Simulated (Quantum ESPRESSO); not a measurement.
# 1T-HfSSe, 1 layer: a series in biaxial strain, part 7 of 8

Wanted: a table for 1T-HfSSe, 1 layer against biaxial strain, and what can be fitted to it.

Quantum ESPRESSO 7.5; plane-wave DFT, PBE, GBRV ultrasoft pseudopotentials.

So far. Step 8 (Bands along a path, -4 %): Along this path the valence top lies at Γ and the conduction bottom at M. Step 9 (Relaxation with pw.x, -3 %): The relaxation lowers the energy by 10 meV an atom.

**12. Relaxing the ions, 3 %**

Level of this step: plane-wave DFT, PBE, GBRV ultrasoft pseudopotentials (Quantum ESPRESSO 7.5).

The input, m7.relax.in:

```
&control
  prefix = 'm7.relax'
  outdir = './out'
  pseudo_dir = './pseudo'
  nstep = 40
  forc_conv_thr = 0.0003
  calculation = 'relax'
  tstress = .true.
/
&system
  ibrav = 0
  nat = 3
  ntyp = 3
  ecutwfc = 50
  ecutrho = 250
  occupations = 'smearing'
  smearing = 'fd'
  degauss = 0.002
/
&electrons
  conv_thr = 1e-09
  mixing_beta = 0.4
  electron_maxstep = 120
  mixing_mode = 'plain'
/
&ions
/
ATOMIC_SPECIES
  Se  78.9710  se_pbe_v1.uspp.F.UPF
  Hf  178.4900  hf_pbe_v1.uspp.F.UPF
  S   32.0600  s_pbe_v1.4.uspp.F.UPF
CELL_PARAMETERS angstrom
  3.82503895974000 0.00000000000000 0.00000000000000
  -1.91251947987000 3.31258090910000 0.00000000000000
  0.00000000000000 0.00000000000000 18.36212157500000
ATOMIC_POSITIONS crystal
  Se  0.666666666700 0.333333333300 0.418020281900
  Hf  0.000000000000 0.000000000000 0.506512135400
  S   0.333333333300 0.666666666700 0.582076402300
K_POINTS automatic
  12 12 1 0 0 0
```

Started as:

```console
$ OMP_NUM_THREADS=1 mpirun -n 4 pw.x -nk 4 -in m7.relax.in > m7.relax.out
```

Log:

```text
[banner, memory and clock lines left out]
Program PWSCF v.7.5 starts
[...]
Message from routine setup:
[...]
number of electrons       =        24.00
     number of Kohn-Sham states=           16
     kinetic-energy cutoff     =      50.0000  Ry
     charge density cutoff     =     250.0000  Ry
[...]
number of k points=    19  Fermi-Dirac smearing, width (Ry)=  0.0020
[...]
Dense  grid:   104839 G-vectors     FFT dimensions: (  40,  40, 180)
[...]
negative rho (up, down):  1.196E-01 0.000E+00
     Starting wfcs are   21 randomized atomic wfcs
[...]
negative rho (up, down):  1.157E-01 0.000E+00
[...]
estimated scf accuracy    <       1.14866867 Ry
[...]
negative rho (up, down):  1.150E-01 0.000E+00
[...]
estimated scf accuracy    <       0.20650168 Ry
[...]
negative rho (up, down):  1.157E-01 0.000E+00
[...]
estimated scf accuracy    <       0.02567224 Ry
[...]
negative rho (up, down):  1.168E-01 0.000E+00
[...]
estimated scf accuracy    <       0.00711176 Ry
[...]
negative rho (up, down):  1.169E-01 0.000E+00
[...]
estimated scf accuracy    <       0.00395587 Ry
[...]
negative rho (up, down):  1.171E-01 0.000E+00
[...]
estimated scf accuracy    <       0.00081184 Ry
[...]
negative rho (up, down):  1.173E-01 0.000E+00
[...]
estimated scf accuracy    <       0.00130218 Ry
[...]
negative rho (up, down):  1.173E-01 0.000E+00
[...]
estimated scf accuracy    <       0.00000325 Ry
[...]
negative rho (up, down):  1.173E-01 0.000E+00
[...]
estimated scf accuracy    <       0.00000086 Ry
[...]
negative rho (up, down):  1.173E-01 0.000E+00
[...]
estimated scf accuracy    <       0.00000015 Ry
[...]
negative rho (up, down):  1.173E-01 0.000E+00
[...]
estimated scf accuracy    <       0.00000006 Ry
[...]
negative rho (up, down):  1.173E-01 0.000E+00
[...]
estimated scf accuracy    <          1.7E-09 Ry
[...]
negative rho (up, down):  1.173E-01 0.000E+00
[...]
the Fermi energy is    -1.3812 ev
!    total energy              =    -226.98321432 Ry
     estimated scf accuracy    <          1.6E-10 Ry
     smearing contrib. (-TS)   =      -0.00000000 Ry
     internal energy E=F+TS    =    -226.98321432 Ry
[...]
one-electron contribution =    -582.28912529 Ry
     hartree contribution      =     290.75437359 Ry
     xc contribution           =    -113.75576442 Ry
     ewald contribution        =     178.30730179 Ry
     convergence has been achieved in  13 iterations
     negative rho (up, down):  1.173E-01 0.000E+00
[...]
Total force =     0.027197     Total SCF correction =     0.000035
[...]
negative rho (up, down):  1.173E-01 0.000E+00
[...]
negative rho (up, down):  1.173E-01 0.000E+00
[...]
negative rho (up, down):  1.173E-01 0.000E+00
[...]
estimated scf accuracy    <       0.00004977 Ry
[...]
negative rho (up, down):  1.173E-01 0.000E+00
[...]
estimated scf accuracy    <       0.00002516 Ry
[...]
negative rho (up, down):  1.173E-01 0.000E+00
[...]
estimated scf accuracy    <       0.00000241 Ry
[...]
negative rho (up, down):  1.173E-01 0.000E+00
[...]
estimated scf accuracy    <       0.00000056 Ry
[...]
negative rho (up, down):  1.173E-01 0.000E+00
[...]
estimated scf accuracy    <       0.00000008 Ry
[...]
negative rho (up, down):  1.173E-01 0.000E+00
[...]
estimated scf accuracy    <          5.5E-09 Ry
[...]
negative rho (up, down):  1.173E-01 0.000E+00
[...]
the Fermi energy is    -1.3531 ev
!    total energy              =    -226.98388191 Ry
     estimated scf accuracy    <          9.4E-10 Ry
     smearing contrib. (-TS)   =      -0.00000000 Ry
     internal energy E=F+TS    =    -226.98388191 Ry
[...]
one-electron contribution =    -583.84633342 Ry
     hartree contribution      =     291.53784527 Ry
     xc contribution           =    -113.76688449 Ry
     ewald contribution        =     179.09149072 Ry
     convergence has been achieved in   7 iterations
     negative rho (up, down):  1.173E-01 0.000E+00
[...]
Total force =     0.021882     Total SCF correction =     0.000088
[...]
negative rho (up, down):  1.173E-01 0.000E+00
[...]
WARNING: bfgs curvature condition failed, Theta= 0.994
[...]
negative rho (up, down):  1.173E-01 0.000E+00
[...]
negative rho (up, down):  1.173E-01 0.000E+00
[...]
estimated scf accuracy    <       0.00006166 Ry
[...]
negative rho (up, down):  1.173E-01 0.000E+00
[...]
estimated scf accuracy    <       0.00002889 Ry
[...]
negative rho (up, down):  1.173E-01 0.000E+00
[...]
estimated scf accuracy    <       0.00000277 Ry
[...]
negative rho (up, down):  1.173E-01 0.000E+00
[...]
estimated scf accuracy    <       0.00000071 Ry
[...]
negative rho (up, down):  1.173E-01 0.000E+00
[...]
estimated scf accuracy    <       0.00000011 Ry
[...]
negative rho (up, down):  1.173E-01 0.000E+00
[...]
estimated scf accuracy    <          7.0E-09 Ry
[...]
negative rho (up, down):  1.173E-01 0.000E+00
[...]
estimated scf accuracy    <          9.5E-10 Ry
[...]
negative rho (up, down):  1.173E-01 0.000E+00
[...]
estimated scf accuracy    <          1.4E-10 Ry
[...]
negative rho (up, down):  1.173E-01 0.000E+00
[...]
the Fermi energy is    -1.3902 ev
!    total energy              =    -226.98445061 Ry
     estimated scf accuracy    <          4.5E-11 Ry
     smearing contrib. (-TS)   =      -0.00000000 Ry
     internal energy E=F+TS    =    -226.98445061 Ry
[...]
one-electron contribution =    -585.56559901 Ry
     hartree contribution      =     292.40322663 Ry
     xc contribution           =    -113.77923830 Ry
     ewald contribution        =     179.95716007 Ry
     convergence has been achieved in   9 iterations
     negative rho (up, down):  1.173E-01 0.000E+00
[...]
Total force =     0.015985     Total SCF correction =     0.000018
[...]
negative rho (up, down):  1.173E-01 0.000E+00
[...]
negative rho (up, down):  1.173E-01 0.000E+00
[...]
negative rho (up, down):  1.173E-01 0.000E+00
[...]
estimated scf accuracy    <       0.00013849 Ry
[...]
negative rho (up, down):  1.173E-01 0.000E+00
[...]
estimated scf accuracy    <       0.00006227 Ry
[...]
negative rho (up, down):  1.173E-01 0.000E+00
[...]
estimated scf accuracy    <       0.00000572 Ry
[...]
negative rho (up, down):  1.173E-01 0.000E+00
[...]
estimated scf accuracy    <       0.00000177 Ry
[...]
negative rho (up, down):  1.173E-01 0.000E+00
[...]
estimated scf accuracy    <       0.00000028 Ry
[...]
negative rho (up, down):  1.173E-01 0.000E+00
[...]
estimated scf accuracy    <       0.00000002 Ry
[...]
negative rho (up, down):  1.173E-01 0.000E+00
[...]
estimated scf accuracy    <          3.0E-09 Ry
[...]
negative rho (up, down):  1.173E-01 0.000E+00
[...]
estimated scf accuracy    <          2.7E-10 Ry
[...]
negative rho (up, down):  1.173E-01 0.000E+00
[...]
the Fermi energy is    -1.3478 ev
!    total energy              =    -226.98496990 Ry
     estimated scf accuracy    <          5.1E-11 Ry
     smearing contrib. (-TS)   =      -0.00000000 Ry
     internal energy E=F+TS    =    -226.98496990 Ry
[...]
one-electron contribution =    -588.14710203 Ry
     hartree contribution      =     293.70277270 Ry
     xc contribution           =    -113.79793203 Ry
     ewald contribution        =     181.25729145 Ry
     convergence has been achieved in   9 iterations
     negative rho (up, down):  1.173E-01 0.000E+00
[...]
Total force =     0.007016     Total SCF correction =     0.000016
[...]
negative rho (up, down):  1.173E-01 0.000E+00
[...]
negative rho (up, down):  1.173E-01 0.000E+00
[...]
negative rho (up, down):  1.173E-01 0.000E+00
[...]
estimated scf accuracy    <       0.00008303 Ry
[...]
negative rho (up, down):  1.173E-01 0.000E+00
[...]
estimated scf accuracy    <       0.00003356 Ry
[...]
negative rho (up, down):  1.173E-01 0.000E+00
[...]
estimated scf accuracy    <       0.00000324 Ry
[...]
negative rho (up, down):  1.173E-01 0.000E+00
[...]
estimated scf accuracy    <       0.00000106 Ry
[...]
negative rho (up, down):  1.173E-01 0.000E+00
[...]
estimated scf accuracy    <       0.00000015 Ry
[...]
negative rho (up, down):  1.173E-01 0.000E+00
[...]
estimated scf accuracy    <          9.8E-09 Ry
[...]
negative rho (up, down):  1.173E-01 0.000E+00
[...]
estimated scf accuracy    <          1.1E-09 Ry
[...]
negative rho (up, down):  1.173E-01 0.000E+00
[...]
estimated scf accuracy    <          8.6E-11 Ry
[...]
negative rho (up, down):  1.173E-01 0.000E+00
[...]
the Fermi energy is    -1.3154 ev
!    total energy              =    -226.98509244 Ry
     estimated scf accuracy    <          2.6E-11 Ry
     smearing contrib. (-TS)   =      -0.00000000 Ry
     internal energy E=F+TS    =    -226.98509244 Ry
[...]
one-electron contribution =    -590.16462986 Ry
     hartree contribution      =     294.71864969 Ry
     xc contribution           =    -113.81266179 Ry
     ewald contribution        =     182.27354951 Ry
     convergence has been achieved in   9 iterations
     negative rho (up, down):  1.173E-01 0.000E+00
[...]
Total force =     0.000099     Total SCF correction =     0.000012
[...]
negative rho (up, down):  1.173E-01 0.000E+00
[...]
negative rho (up, down):  1.173E-01 0.000E+00
[...]
negative rho (up, down):  1.173E-01 0.000E+00
[...]
estimated scf accuracy    <       0.00000001 Ry
[...]
negative rho (up, down):  1.173E-01 0.000E+00
[...]
estimated scf accuracy    <       0.00000001 Ry
[...]
negative rho (up, down):  1.173E-01 0.000E+00
[...]
estimated scf accuracy    <          5.3E-10 Ry
[...]
negative rho (up, down):  1.173E-01 0.000E+00
[...]
estimated scf accuracy    <          1.3E-10 Ry
[...]
negative rho (up, down):  1.173E-01 0.000E+00
[...]
estimated scf accuracy    <          1.1E-11 Ry
[...]
negative rho (up, down):  1.173E-01 0.000E+00
[...]
the Fermi energy is    -1.3161 ev
!    total energy              =    -226.98509246 Ry
     estimated scf accuracy    <          9.9E-13 Ry
     smearing contrib. (-TS)   =      -0.00000000 Ry
     internal energy E=F+TS    =    -226.98509246 Ry
[...]
one-electron contribution =    -590.14095672 Ry
     hartree contribution      =     294.70675138 Ry
     xc contribution           =    -113.81248932 Ry
     ewald contribution        =     182.26160220 Ry
     convergence has been achieved in   6 iterations
     negative rho (up, down):  1.173E-01 0.000E+00
[...]
Total force =     0.000030     Total SCF correction =     0.000003
[...]
negative rho (up, down):  1.173E-01 0.000E+00
[...]
```

Run time: 4.2 min. Hardware: 4 MPI ranks of Arm Neoverse N1, shared host; peak memory 1.1 GiB.

Step by step:

| step | energy less that of the first step (eV) | largest force (eV/Å) |
| --- | --- | --- |
| 1 | 0.0000 | 0.5101 |
| 2 | -0.0091 | 0.4090 |
| 3 | -0.0168 | 0.2980 |
| 4 | -0.0239 | 0.1301 |
| 5 | -0.0256 | 0.0021 |
| 6 | -0.0256 | 0.0006 |

The atoms that moved most (Å):

| atom | dx | dy | dz | length |
| --- | --- | --- | --- | --- |
| S3 | 0.000 | 0.000 | -0.053 | 0.053 |
| Se1 | 0.000 | 0.000 | 0.050 | 0.050 |

Final coordinates:

```cif
data_structure
_symmetry_space_group_name_H-M 'P 1'
_symmetry_Int_Tables_number 1
_cell_length_a 3.8250
_cell_length_b 3.8250
_cell_length_c 18.3621
_cell_angle_alpha 90.000
_cell_angle_beta 90.000
_cell_angle_gamma 120.000
_cell_volume 232.66
loop_
_atom_site_label
_atom_site_type_symbol
_atom_site_fract_x
_atom_site_fract_y
_atom_site_fract_z
_atom_site_occupancy
Se1 Se 0.66667 0.33333 0.42073 1
Hf2 Hf 0.00000 0.00000 0.50667 1
S3 S 0.33333 0.66667 0.57921 1
```

The relaxation lowers the energy by 9 meV an atom.

This step gave:

| Item | Value |
| --- | --- |
| free energy | -3088.2895 eV |
| Fermi energy | -1.316 eV |

**13. SCF with pw.x, 3 %**

The input, m7.scf.in:

```
&control
  prefix = 'm7.scf'
  outdir = './out'
  pseudo_dir = './pseudo'
  calculation = 'scf'
  tprnfor = .true.
  tefield = .true.
  dipfield = .true.
/
&system
  ibrav = 0
  nat = 3
  ntyp = 3
  ecutwfc = 40
  ecutrho = 200
  occupations = 'smearing'
  smearing = 'fd'
  degauss = 0.002
  edir = 3
  emaxpos = 0.97
  eopreg = 0.04
  eamp = 0.0
  nbnd = 16
/
&electrons
  conv_thr = 1e-09
  mixing_beta = 0.4
  electron_maxstep = 120
  mixing_mode = 'plain'
/
ATOMIC_SPECIES
  Se  78.9710  se_pbe_v1.uspp.F.UPF
  Hf  178.4900  hf_pbe_v1.uspp.F.UPF
  S   32.0600  s_pbe_v1.4.uspp.F.UPF
CELL_PARAMETERS angstrom
  3.82503895974000 0.00000000000000 0.00000000000000
  -1.91251947987000 3.31258090910000 0.00000000000000
  0.00000000000000 0.00000000000000 18.36212157500000
ATOMIC_POSITIONS crystal
  Se  0.666666666700 0.333333333300 0.420733739300
  Hf  0.000000000000 0.000000000000 0.506669923100
  S   0.333333333300 0.666666666700 0.579205157100
K_POINTS automatic
  12 12 1 0 0 0
```

Started as:

```console
$ OMP_NUM_THREADS=1 mpirun -n 4 pw.x -nk 4 -in m7.scf.in > m7.scf.out
```

Log:

```text
[banner, memory and clock lines left out]
Program PWSCF v.7.5 starts
[...]
number of electrons       =        24.00
     number of Kohn-Sham states=           16
     kinetic-energy cutoff     =      40.0000  Ry
     charge density cutoff     =     200.0000  Ry
[...]
number of k points=    74  Fermi-Dirac smearing, width (Ry)=  0.0020
[...]
Dense  grid:    75001 G-vectors     FFT dimensions: (  36,  36, 160)
[...]
negative rho (up, down):  1.169E-01 0.000E+00
[...]
Starting wfcs are   21 randomized atomic wfcs
[...]
negative rho (up, down):  1.127E-01 0.000E+00
[...]
estimated scf accuracy    <       1.16480337 Ry
[...]
negative rho (up, down):  1.121E-01 0.000E+00
[...]
estimated scf accuracy    <       0.21447026 Ry
[...]
negative rho (up, down):  1.124E-01 0.000E+00
[...]
estimated scf accuracy    <       0.11052351 Ry
[...]
negative rho (up, down):  1.128E-01 0.000E+00
[...]
estimated scf accuracy    <       0.06271715 Ry
[...]
negative rho (up, down):  1.135E-01 0.000E+00
[...]
estimated scf accuracy    <       0.00252344 Ry
[...]
negative rho (up, down):  1.137E-01 0.000E+00
[...]
estimated scf accuracy    <       0.00074659 Ry
[...]
negative rho (up, down):  1.139E-01 0.000E+00
[...]
estimated scf accuracy    <       0.00019947 Ry
[...]
negative rho (up, down):  1.139E-01 0.000E+00
[...]
estimated scf accuracy    <       0.00001696 Ry
[...]
negative rho (up, down):  1.139E-01 0.000E+00
[...]
estimated scf accuracy    <       0.00000224 Ry
[...]
negative rho (up, down):  1.139E-01 0.000E+00
[...]
estimated scf accuracy    <       0.00000097 Ry
[...]
negative rho (up, down):  1.139E-01 0.000E+00
[...]
estimated scf accuracy    <       0.00000003 Ry
[...]
negative rho (up, down):  1.139E-01 0.000E+00
[...]
Total length         33.3114 bohr
[...]
estimated scf accuracy    <          1.6E-09 Ry
[...]
negative rho (up, down):  1.139E-01 0.000E+00
[...]
Computed dipole along edir(3) :
        Dipole                0.0115 Ry au,          0.0292 Debye
        Dipole field          0.0001 Ry au,
        Potential amp.       -0.0061 Ry
        Total length         33.3114 bohr
[...]
the Fermi energy is    -1.3260 ev
!    total energy              =    -226.98449102 Ry
     estimated scf accuracy    <          3.1E-10 Ry
     smearing contrib. (-TS)   =      -0.00000000 Ry
     internal energy E=F+TS    =    -226.98449102 Ry
[...]
one-electron contribution =    -590.12570050 Ry
     hartree contribution      =     294.69536169 Ry
     xc contribution           =    -113.81575545 Ry
     ewald contribution        =     182.26160218 Ry
     electric field correction =       0.00000105 Ry
     convergence has been achieved in  13 iterations
     negative rho (up, down):  1.139E-01 0.000E+00
[...]
Total force =     0.000133     Total SCF correction =     0.000051
[...]
```

The job ended after 1.7 min (4 MPI ranks; peak memory 0.9 GiB; 7 min of CPU time).

Numbers from this step:

```
free energy                          : -3088.2813 eV
Fermi energy                         : -1.326 eV
dipole along the normal              : 0.006079 e·Å
valence top, on the run's zero       : -1.953 eV
conduction bottom, on the run's zero : -0.7338 eV
gap by band count                    : 1.219 eV
```

**14. Ground state, 3 %**

Level of this step: plane-wave DFT, PBE, PseudoDojo fully relativistic norm-conserving pseudopotentials (Quantum ESPRESSO 7.5).

The input, m7.soc.in:

```
&control
  prefix = 'm7.soc'
  outdir = './out'
  pseudo_dir = './pseudo'
  calculation = 'scf'
  tprnfor = .true.
/
&system
  ibrav = 0
  nat = 3
  ntyp = 3
  ecutwfc = 78
  ecutrho = 312
  occupations = 'smearing'
  smearing = 'fd'
  degauss = 0.002
  noncolin = .true.
  lspinorb = .true.
  nbnd = 40
/
&electrons
  conv_thr = 1e-07
  mixing_beta = 0.4
  electron_maxstep = 120
  mixing_mode = 'plain'
/
ATOMIC_SPECIES
  Se  78.9710  Se.dojo-fr-pbe-0.4-standard.upf
  Hf  178.4900  Hf.dojo-fr-pbe-0.4-standard.upf
  S   32.0600  S.dojo-fr-pbe-0.4-standard.upf
CELL_PARAMETERS angstrom
  3.82503895974000 0.00000000000000 0.00000000000000
  -1.91251947987000 3.31258090910000 0.00000000000000
  0.00000000000000 0.00000000000000 18.36212157500000
ATOMIC_POSITIONS crystal
  Se  0.666666666700 0.333333333300 0.420733739300
  Hf  0.000000000000 0.000000000000 0.506669923100
  S   0.333333333300 0.666666666700 0.579205157100
K_POINTS automatic
  6 6 1 0 0 0
```

Started as:

```console
$ OMP_NUM_THREADS=1 mpirun -n 4 pw.x -nk 2 -in m7.soc.in > m7.soc.out
```

Log:

```text
[banner, memory and clock lines left out]
Program PWSCF v.7.5 starts
[...]
Message from routine setup:
[...]
number of electrons       =        34.00
     number of Kohn-Sham states=           40
     kinetic-energy cutoff     =      78.0000  Ry
     charge density cutoff     =     312.0000  Ry
[...]
number of k points=     7  Fermi-Dirac smearing, width (Ry)=  0.0020
[...]
Dense  grid:   146169 G-vectors     FFT dimensions: (  45,  45, 200)
[...]
negative rho (up, down):  1.104E-05 0.000E+00
     Starting wfcs are   46 randomized atomic wfcs
[...]
negative rho (up, down):  1.978E-06 0.000E+00
[...]
estimated scf accuracy    <       0.23314912 Ry
[...]
negative rho (up, down):  6.810E-07 0.000E+00
[...]
estimated scf accuracy    <       0.05232409 Ry
[...]
negative rho (up, down):  2.851E-07 0.000E+00
[...]
estimated scf accuracy    <       0.00769102 Ry
[...]
negative rho (up, down):  1.323E-07 0.000E+00
[...]
estimated scf accuracy    <       0.00348373 Ry
[...]
estimated scf accuracy    <       0.00084721 Ry
[...]
estimated scf accuracy    <       0.00019699 Ry
[...]
estimated scf accuracy    <       0.00001036 Ry
[...]
estimated scf accuracy    <       0.00000726 Ry
[...]
estimated scf accuracy    <       0.00000060 Ry
[...]
the Fermi energy is    -0.9835 ev
!    total energy              =    -377.88856036 Ry
     estimated scf accuracy    <       0.00000009 Ry
     smearing contrib. (-TS)   =      -0.00000000 Ry
     internal energy E=F+TS    =    -377.88856036 Ry
[...]
one-electron contribution =   -1275.01428611 Ry
     hartree contribution      =     633.25213307 Ry
     xc contribution           =     -83.29039819 Ry
     ewald contribution        =     347.16399087 Ry
     convergence has been achieved in  10 iterations
[...]
Total force =     0.000140     Total SCF correction =     0.002118
[...]
```

The job ended after 2.2 min (4 MPI ranks; peak memory 1.1 GiB).

Read from the output:

| Property | Result |
| --- | --- |
| free energy | -5141.4358 eV |
| Fermi energy | -0.9835 eV |
| valence top, on the run's zero | -1.508 eV |
| conduction bottom, on the run's zero | -0.4337 eV |
| gap by band count | 1.074 eV |

(Part 7 of 8 ends here.)

[Logs are printed without paths, hosts, clocks, repeated set-up lines and the standing remarks that a program may print on its own settings, such as how far it seeks lower states.]

[Hosts, paths, dates, database ids (printed as entryN), source tags and the programs' standing remarks are cut or masked in the printed files.]

[Maps of the electrostatic potential energy from the unnamed code leave out the sawtooth potential of an applied field or a dipole correction, so their vacuum need not be flat; planar profiles and work functions include it.]
